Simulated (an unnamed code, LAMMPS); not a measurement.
# A frame of liquid (Rb,Na,Cs)Cl from 1400 K, run at 300 K (88 atoms) in motion, part 2 of 3

Aim: follow a frame of liquid (Rb,Na,Cs)Cl from 1400 K, run at 300 K (88 atoms) for a short time with forces from DFT, then look at structure and electrons in the last frame.

unnamed code; Kohn-Sham DFT, PBE, PAW (set soft_2), plane waves.

The cell: 7 Rb, 25 Na, 12 Cs and 44 Cl. The starting topology of bonds comes from the classical model. The cell was made at 1400 K but the dynamics is set to 300 K: the trajectory isn't one at 1400 K. The ion parameters were fitted for water, not for melts. Sampling is at Γ alone, for a cell whose shortest periodic width is 15 Å.

So far: The starting structure; The classical run that made the cell; Dynamics started at 300 K.

### 3. Dynamics started at 300 K (continued)

The trajectory, sampled:

| time (fs) | T (K) | potential (meV/atom) |
| --- | --- | --- |
| 0.0 | 297 | 0.0 |
| 8.0 | 316 | -3.1 |
| 14.0 | 368 | -7.5 |
| 22.0 | 410 | -14.8 |
| 28.0 | 409 | -19.9 |
| 36.0 | 439 | -25.7 |
| 44.0 | 487 | -30.6 |
| 50.0 | 516 | -35.1 |
| 58.0 | 546 | -42.4 |
| 64.0 | 557 | -48.0 |
| 72.0 | 569 | -53.6 |
| 80.0 | 549 | -57.0 |
| 86.0 | 534 | -58.6 |
| 94.0 | 500 | -59.6 |
| 100.0 | 479 | -60.3 |
| 108.0 | 475 | -61.7 |

Mean square displacement from the first frame to the last: Rb 0.078 Å², Na 0.32 Å², Cs 0.095 Å², Cl 0.22 Å².

The mean square displacement by time lag:

```csv
time lag (fs),Cl (Å²),Cs (Å²),Na (Å²),Rb (Å²)
2.0,1.3e-4,4.4e-5,2.0e-4,4.0e-5
4.0,5.2e-4,1.8e-4,8.0e-4,1.6e-4
6.0,0.00117,4.0e-4,0.00179,3.6e-4
8.0,0.00207,7.1e-4,0.00318,6.3e-4
10.0,0.00323,0.00110,0.00497,9.8e-4
12.0,0.00465,0.00159,0.00714,0.00139
14.0,0.00631,0.00216,0.00970,0.00188
16.0,0.00822,0.00282,0.0126,0.00244
18.0,0.0104,0.00357,0.0159,0.00307
20.0,0.0128,0.00440,0.0196,0.00377
22.0,0.0154,0.00531,0.0236,0.00454
24.0,0.0182,0.00630,0.0280,0.00538
28.0,0.0245,0.00854,0.0376,0.00725
30.0,0.0280,0.00977,0.0428,0.00828
32.0,0.0317,0.0111,0.0484,0.00937
34.0,0.0355,0.0125,0.0541,0.0105
36.0,0.0396,0.0139,0.0601,0.0118
38.0,0.0438,0.0155,0.0663,0.0130
40.0,0.0482,0.0171,0.0728,0.0144
42.0,0.0527,0.0188,0.0793,0.0158
44.0,0.0573,0.0205,0.0861,0.0173
46.0,0.0621,0.0223,0.0929,0.0188
48.0,0.0671,0.0242,0.0999,0.0204
50.0,0.0721,0.0262,0.107,0.0220
54.0,0.0824,0.0302,0.121,0.0253
```

Over the second half of 108 fs the temperature averages 525 K, falling from about 541 to 477 K (means over the first and last quarter of that half). From first frame to last Na has the largest mean square displacement, 0.32 Å² at the end; the farthest move is 1.01 Å. The mean temperature of 525 K lies well off the 300 K of the input, so the thermostat hasn't yet brought the run to equilibrium. The run spans 0.11 ps, too short for its means to be equilibrium values.

### 4. Distances and neighbours late in the run

The g(r) is a mean over the second half; what follows it is taken at the last frame.

Density 1.99 g/cm³, 41.02 Å³ an atom.

Mean of 15 frames. Pair distribution functions g(r), in bins of 0.2 Å:

```csv
r (Å),total,Cl-Cl,Cl-Na,Cl-Cs,Cl-Rb,Na-Na,Na-Cs
2.30,0.06,0.00,0.20,0.00,0.00,0.00,0.00
2.50,0.86,0.00,3.01,0.00,0.00,0.00,0.00
2.70,1.74,0.00,6.12,0.00,0.00,0.00,0.00
2.90,1.12,0.00,3.66,0.00,1.07,0.00,0.00
3.10,0.97,0.00,2.04,1.22,2.89,0.00,0.00
3.30,1.30,0.09,1.00,4.38,4.58,0.36,0.00
3.50,1.07,0.11,0.56,3.45,2.64,2.02,0.23
3.70,0.93,0.98,0.39,1.98,0.44,1.08,0.67
3.90,0.83,1.50,0.19,0.75,0.45,1.25,1.11
4.10,0.98,1.80,0.35,1.15,1.10,1.27,0.53
4.30,1.11,2.19,0.30,0.49,0.75,0.98,1.73
4.50,1.00,1.37,0.40,0.40,1.07,1.65,1.46
4.70,1.14,1.34,0.49,1.01,0.72,1.82,1.83
4.90,1.20,1.65,0.70,0.81,0.27,1.63,2.12
5.10,1.20,1.39,0.95,0.48,0.77,1.75,1.90
5.30,0.95,1.04,0.80,0.59,0.66,1.13,1.44
5.50,0.79,0.85,0.70,0.65,0.44,0.93,1.20
5.70,0.83,0.80,1.14,0.67,0.41,0.86,0.67
5.90,0.97,0.79,1.23,0.55,1.17,1.21,1.00
6.10,1.05,0.90,1.22,0.74,1.60,0.60,1.48
6.30,1.01,0.80,1.50,1.14,1.12,0.22,0.72
6.50,0.92,0.77,1.29,1.08,1.22,0.47,0.49
6.70,0.98,0.84,1.32,1.08,1.08,0.59,0.58
6.90,1.11,0.79,1.19,1.56,1.44,0.60,0.59
7.10,1.02,0.88,1.19,1.27,0.90,0.79,0.89
7.30,1.09,0.99,1.05,1.20,2.06,1.19,0.74
7.50,1.05,1.25,0.95,1.36,0.83,1.05,0.77
```

Bonds by pair of elements; cutoffs follow the first minimum of g(r), held within bounds set by covalent radii, and pairs that aren't listed don't count as bonded:

```csv
pair A-B,cutoff (Å),bonds,mean length (Å),spread (Å),shortest (Å),B about A,A about B
Cl-Na,3.56,102,2.86,0.257,2.42,2.32,4.08
Cl-Cs,4.05,53,3.52,0.213,3.14,1.21,4.42
Cl-Rb,3.77,27,3.29,0.184,2.93,0.614,3.86
```

The cutoff for Cl-Cs falls short of the minimum of g(r), so counts run low and odd coordinations can be artefacts.

How many atoms have how many bonded neighbours:

```
element  mean  3   4   5  6
     Cl  4.14  6  27  10  1
     Cs  4.42  1   6   4  1
     Na  4.08  3  17   5  0
     Rb  3.86  2   4   1  0
```

Bond angles, per cent of each kind in bins of 5°:

```csv
angle (°),Cl-Na-Cl,Cl-Cs-Cl,Cs-Cl-Na,Na-Cl-Na,Na-Cl-Rb
55–60,0.0,1.1,0.0,0.0,0.0
60–65,0.0,1.1,0.0,0.0,0.0
65–70,0.6,6.4,3.3,5.4,0.0
70–75,1.2,10.6,4.3,2.2,0.0
75–80,5.0,5.3,6.5,9.8,15.7
80–85,5.0,3.2,13.0,7.6,7.8
85–90,13.0,6.4,9.8,7.6,7.8
90–95,9.9,12.8,9.8,6.5,3.9
95–100,11.8,6.4,7.6,5.4,9.8
100–105,8.7,7.4,7.6,3.3,9.8
105–110,7.4,3.2,6.5,5.4,9.8
110–115,5.0,4.3,5.4,9.8,5.9
115–120,5.0,5.3,6.5,5.4,2.0
120–125,3.7,0.0,1.1,3.3,7.8
125–130,2.5,5.3,4.3,3.3,0.0
130–135,6.8,1.1,1.1,3.3,3.9
135–140,3.1,3.2,1.1,2.2,0.0
140–145,3.1,2.1,1.1,8.7,2.0
145–150,2.5,1.1,3.3,3.3,5.9
150–155,0.6,1.1,2.2,0.0,3.9
155–160,0.6,5.3,1.1,1.1,0.0
160–165,2.5,2.1,1.1,1.1,0.0
165–170,0.6,3.2,2.2,3.3,0.0
170–175,0.6,2.1,1.1,2.2,2.0
175–180,0.6,0.0,0.0,0.0,2.0
```

Bond angles (no mean is given where the spread exceeds 20°):

```csv
angle,count,mean (°),spread (°)
Cl-Na-Cl,161,-,-
Cl-Cs-Cl,94,-,-
Cs-Cl-Na,92,-,-
Na-Cl-Na,92,-,-
Na-Cl-Rb,51,-,-
```

Bond length by coordination (bonds to H left out):

```csv
element,coordination,atoms,mean bond length (Å)
Cl,3,6,2.90
Cl,4,27,3.11
Cl,5,10,3.17
Cl,6,1,3.30
Cs,3,1,3.57
Cs,4,6,3.52
Cs,5,4,3.52
Cs,6,1,3.56
Na,3,3,2.72
Na,4,17,2.84
Na,5,5,2.96
Rb,3,2,3.20
Rb,4,4,3.30
Rb,5,1,3.32
```

First main peaks of g(r), for some of the pairs, lie near 4.3 Å (Cl-Cl), 2.7 Å (Cl-Na), 3.4 Å (Cl-Cs), 3.3 Å (Cl-Rb) and 3.5 Å (Na-Na).

### 5. Single point at the last frame

The last frame is solved again with fuller output, to read the electronic structure of a thermally displaced geometry.

Contents of input.yaml:

```yaml
crystal:
  lattice:
    - [15.3395, 0.0, 0.0]
    - [0.0, 15.3395, 0.0]
    - [0.0, 0.0, 15.3395]
  atoms:
    - { symbol: Rb, position: [0.83055, 0.12525, 0.49243] }
    - { symbol: Rb, position: [0.57609, 0.75857, 0.33465] }
    - { symbol: Rb, position: [0.37638, 0.49636, 0.72835] }
    - { symbol: Rb, position: [0.68806, 0.78017, 0.90485] }
    - { symbol: Rb, position: [0.93979, 0.45897, 0.53521] }
    - { symbol: Rb, position: [0.6482, 0.58141, 0.17474] }
    - { symbol: Rb, position: [0.00431, 0.82392, 0.40831] }
    - { symbol: Na, position: [0.19365, 0.48666, 0.04414] }
    - { symbol: Na, position: [0.85346, 0.18623, 0.78141] }
    - { symbol: Na, position: [0.42856, 0.29969, 0.57815] }
    - { symbol: Na, position: [0.4092, 0.09126, 0.38191] }
    - { symbol: Na, position: [0.14899, 0.04795, 0.57595] }
    - { symbol: Na, position: [0.58575, 0.03879, 0.86202] }
    - { symbol: Na, position: [0.82806, 0.3719, 0.25017] }
    - { symbol: Na, position: [0.09891, 0.5374, 0.29962] }
    - { symbol: Na, position: [0.80232, 0.63092, 0.40302] }
    - { symbol: Na, position: [0.73669, 0.43506, 0.93879] }
    - { symbol: Na, position: [0.30143, 0.57599, 0.40088] }
    - { symbol: Na, position: [0.33892, 0.13959, 0.69021] }
    - { symbol: Na, position: [0.52678, 0.24611, 0.84665] }
    - { symbol: Na, position: [0.49217, 0.31579, 0.07644] }
    - { symbol: Na, position: [0.25852, 0.34666, 0.24065] }
    - { symbol: Na, position: [0.91206, 0.65192, 0.12608] }
    - { symbol: Na, position: [0.75755, 0.92651, 0.32573] }
    - { symbol: Na, position: [0.55749, 0.20716, 0.26062] }
    - { symbol: Na, position: [0.8516, 0.82704, 0.65636] }
    - { symbol: Na, position: [0.50069, 0.40901, 0.39618] }
    - { symbol: Na, position: [0.29466, 0.81091, 0.4194] }
    - { symbol: Na, position: [0.90716, 0.58447, 0.82296] }
    - { symbol: Na, position: [0.95968, 0.29558, 0.00492] }
    - { symbol: Na, position: [0.70673, 0.42123, 0.54322] }
    - { symbol: Na, position: [0.0132, 0.96805, 0.09936] }
    - { symbol: Cs, position: [0.21047, 0.13628, 0.94395] }
    - { symbol: Cs, position: [0.11854, 0.67897, 0.63612] }
    - { symbol: Cs, position: [0.62944, 0.646, 0.62671] }
    - { symbol: Cs, position: [0.09749, 0.13787, 0.25534] }
    - { symbol: Cs, position: [0.1406, 0.82049, 0.8505] }
    - { symbol: Cs, position: [0.47739, 0.93144, 0.16433] }
    - { symbol: Cs, position: [0.11276, 0.3722, 0.82131] }
    - { symbol: Cs, position: [0.25667, 0.75549, 0.10248] }
    - { symbol: Cs, position: [0.64707, 0.9867, 0.5792] }
    - { symbol: Cs, position: [0.39797, 0.8267, 0.68462] }
    - { symbol: Cs, position: [0.72668, 0.14479, 0.07426] }
    - { symbol: Cs, position: [0.12226, 0.29154, 0.53057] }
    - { symbol: Cl, position: [0.53421, 0.23624, 0.46295] }
    - { symbol: Cl, position: [0.9861, 0.12768, 0.02325] }
    - { symbol: Cl, position: [0.16359, 0.67961, 0.40368] }
    - { symbol: Cl, position: [0.64569, 0.5412, 0.3988] }
    - { symbol: Cl, position: [0.046, 0.09921, 0.46077] }
    - { symbol: Cl, position: [0.1474, 0.15497, 0.71247] }
    - { symbol: Cl, position: [0.47535, 0.17178, 0.99429] }
    - { symbol: Cl, position: [0.63297, 0.94094, 0.00937] }
    - { symbol: Cl, position: [0.56199, 0.41628, 0.95329] }
    - { symbol: Cl, position: [0.8889, 0.34723, 0.84166] }
    - { symbol: Cl, position: [0.30595, 0.66916, 0.7927] }
    - { symbol: Cl, position: [0.45409, 0.69699, 0.1517] }
    - { symbol: Cl, position: [0.19075, 0.87447, 0.58529] }
    - { symbol: Cl, position: [0.92586, 0.66955, 0.51394] }
    - { symbol: Cl, position: [0.82711, 0.3325, 0.44382] }
    - { symbol: Cl, position: [0.53907, 0.4478, 0.58839] }
    - { symbol: Cl, position: [0.13745, 0.31614, 0.06063] }
    - { symbol: Cl, position: [0.13437, 0.47485, 0.64128] }
    - { symbol: Cl, position: [0.75989, 0.74702, 0.25342] }
    - { symbol: Cl, position: [0.1869, 0.96681, 0.07487] }
    - { symbol: Cl, position: [0.81544, 0.35939, 0.08351] }
    - { symbol: Cl, position: [0.03515, 0.75189, 0.05519] }
    - { symbol: Cl, position: [0.25683, 0.53039, 0.19539] }
    - { symbol: Cl, position: [0.30776, 0.08678, 0.52797] }
    - { symbol: Cl, position: [0.85012, 0.04408, 0.69333] }
    - { symbol: Cl, position: [0.80138, 0.50507, 0.6583] }
    - { symbol: Cl, position: [0.48438, 0.06481, 0.74349] }
    - { symbol: Cl, position: [0.1032, 0.36687, 0.32078] }
    - { symbol: Cl, position: [0.93623, 0.97635, 0.25805] }
    - { symbol: Cl, position: [0.60814, 0.83367, 0.72004] }
    - { symbol: Cl, position: [0.79712, 0.60946, 0.96144] }
    - { symbol: Cl, position: [0.92792, 0.76979, 0.7919] }
    - { symbol: Cl, position: [0.90372, 0.54706, 0.25888] }
    - { symbol: Cl, position: [0.56815, 0.95182, 0.37123] }
    - { symbol: Cl, position: [0.59456, 0.37392, 0.22435] }
    - { symbol: Cl, position: [0.06831, 0.53905, 0.94883] }
    - { symbol: Cl, position: [0.38328, 0.22284, 0.24808] }
    - { symbol: Cl, position: [0.68688, 0.1631, 0.84352] }
    - { symbol: Cl, position: [0.33113, 0.41085, 0.44424] }
    - { symbol: Cl, position: [0.39501, 0.28236, 0.74906] }
    - { symbol: Cl, position: [0.41597, 0.71076, 0.47753] }
    - { symbol: Cl, position: [0.81305, 0.85418, 0.50237] }
    - { symbol: Cl, position: [0.3216, 0.95404, 0.32557] }
    - { symbol: Cl, position: [0.71847, 0.10937, 0.28977] }
kpoints:
  mp_grid: { grid: [1, 1, 1] }
hamiltonian:
  xc: pbe
scf:
  occupations: { method: gaussian, width: 0.025 }
output:
  forces: true
  stress: true
  populations: true
  dos:
    method: { smearing: { sigma: 0.15 } }
    de: 0.1
    projected: { site_lists: { Cl: [Cl], Cs: [Cs], Na: [Na], Rb: [Rb] } }
  eigenvalues: true
  write_density: true
  write_potential: true
  volumetric_format: npy
  elf: true
```

Launch:

```
dft run input.yaml --threads 4 --pin off --max-ram 8192MiB --backend cpu --events-out ev --progress --plain --runs-dir out
```

Numbers of over 12 decimals in the logs are rounded to 6 here.

Log:

```text
[...]
Crystal: 88 atoms, lattice volume = 3609.388 Å³
Basis set: ecut = 420 eV, 70655 PW (Γ), exchange–correlation on 216×216×216 points (8 copies of the dense FFT grid, shifted against one another)
Bands: 440, of which v1, the nominal top of the filled ones, is band 352 counted from 1 (351 counted from 0)
Symmetry: 1 space group operations
[...]
k-points: 1
[...]
SCF iter   1: F=—  HF=-175728.439840 eV  |F-HF|=—  |Δ(HF+E_count)|=         —  Δρ=7.54e-4  dr2=9.73e-2  ethr=1.77e-3  ⟨swp⟩=8.0  Hψ=1828  notcnv=0  defer=72
[...]
SCF iter   7: F=-175728.426256 eV  HF=-175728.426256 eV  |F-HF|=2.90e-8  |Δ(HF+E_count)|=   5.51e-7  Δρ=1.33e-6  dr2=9.98e-8  ethr=1.42e-11  ⟨swp⟩=21.0  Hψ=4431  notcnv=0
SCF 1 converged in 7 iterations: F = -175728.426256 eV  dr2 = 9.98e-8
[...]
WARN: The input density's exchange-correlation potential varies sharply where the density is thin. Do not read a vacuum level from v_tot or v_xc, or from such a field of the output density. On a cell that repeats whose density bears no net charge and no dipole along the vacuum's axis use v_es (v_loc + v_h of the components); [...]
SCF converged after 7 iterations
Free energy (F): -175728.426256 eV
[...]
Internal energy: -175728.426256 eV  (E = F + TS)
E sigma→0 (E₀):  -175728.426256 eV
Fermi energy:    1.713626 eV
[...]
--- Forces (eV/Å), atoms counted from 1 ---
  atom   1  Rb     0.31433045     0.03851272    -0.30297314
  atom   2  Rb    -0.47186622    -0.41192886     0.16071242
  atom   3  Rb     0.11251444    -0.25119426    -0.16475223
  atom   4  Rb     0.24226363    -0.04122985     0.09302674
  atom   5  Rb     0.68201049     0.38745285    -0.08780187
  atom   6  Rb    -0.09958003    -0.24128658    -0.13782671
  atom   7  Rb     0.02579481     0.37936252    -0.18247163
  atom   8  Na    -0.25817281    -0.18096956     0.16499904
  atom   9  Na    -0.22627756    -0.02492362     0.25347358
  atom  10  Na     0.16140606     0.17982671    -0.27505959
  atom  11  Na    -0.05971657     0.04357005     0.29729434
  atom  12  Na     0.16819167    -0.41919043     0.15844608
  atom  13  Na     0.16805456    -0.56594984     0.78229247
  atom  14  Na    -0.04762525     0.18276282     0.42531375
[...]
atom  87  Cl    -0.10144025    -0.29820393    -0.28651014
  atom  88  Cl    -0.13058560     0.12326475    -0.03944414
  max |Σ_I F_I| component: 1.01e-4 eV/Å
--- Stress (GPa, compression-positive) ---
       -0.411631       0.119342      -0.105353
        0.119342      -0.138258      -0.036000
       -0.105353      -0.036000      -0.379652
  P = ⅓ Tr σ = -0.3098 GPa (-3.098 kbar)
--- Band table (eV) ---
[...]
--- Löwdin populations: 88 sites ---
  site symbol       q [e]
     0     Rb      8.1941
     1     Rb      8.2063
     2     Rb      8.1675
[...]
87     Cl      7.7185
  spilling = 0.003376 (of n_electrons = 704.000000)
```

Elapsed: 69 s, on 4 threads of Arm Neoverse V1, shared host; peak memory 4.4 GiB; 4.4 min of CPU time.

The program notes that the exchange-correlation potential is rough where the density is thin.

Read from the output:

- free energy: -175728.4263 eV
- free energy per atom: -1996.9139 eV/atom
- SCF cycles: 7
- pressure: -0.3098 GPa
- r.m.s. force component: 0.2427 eV/Å
- longest force: 1.017 eV/Å
- Fermi energy: 1.714 eV
- gap (highest filled to lowest empty level): 3.331 eV
- spilling of the projection: 0.003376

Length of the force by element:

```csv
element,coordination,atoms,mean length of the force (eV/Å),spread,least,most
Cl,all,44,0.365,0.199,0.0314,1.02
Cs,all,12,0.315,0.127,0.139,0.484
Na,all,25,0.409,0.169,0.208,0.980
Rb,all,7,0.454,0.181,0.263,0.789
```

Löwdin charges by element (they lack the spilled electrons, 0.027 e an atom on average):

```
element  coordination  atoms  mean charge (e)  spread   least    most
     Cl           all     44           -0.721  0.0169  -0.765  -0.698
     Cs           all     12            0.841  0.0079   0.824   0.855
     Na           all     25            0.732   0.013   0.712   0.760
     Rb           all      7            0.815  0.0153   0.794   0.841
```

(Part 2 of 3 ends here.)

[Logs are printed without paths, hosts, clocks, repeated set-up lines and the standing remarks that a program may print on its own settings, such as how far it seeks lower states.]

[Hosts, paths, dates, database ids (printed as entryN), source tags and the programs' standing remarks are cut or masked in the printed files.]
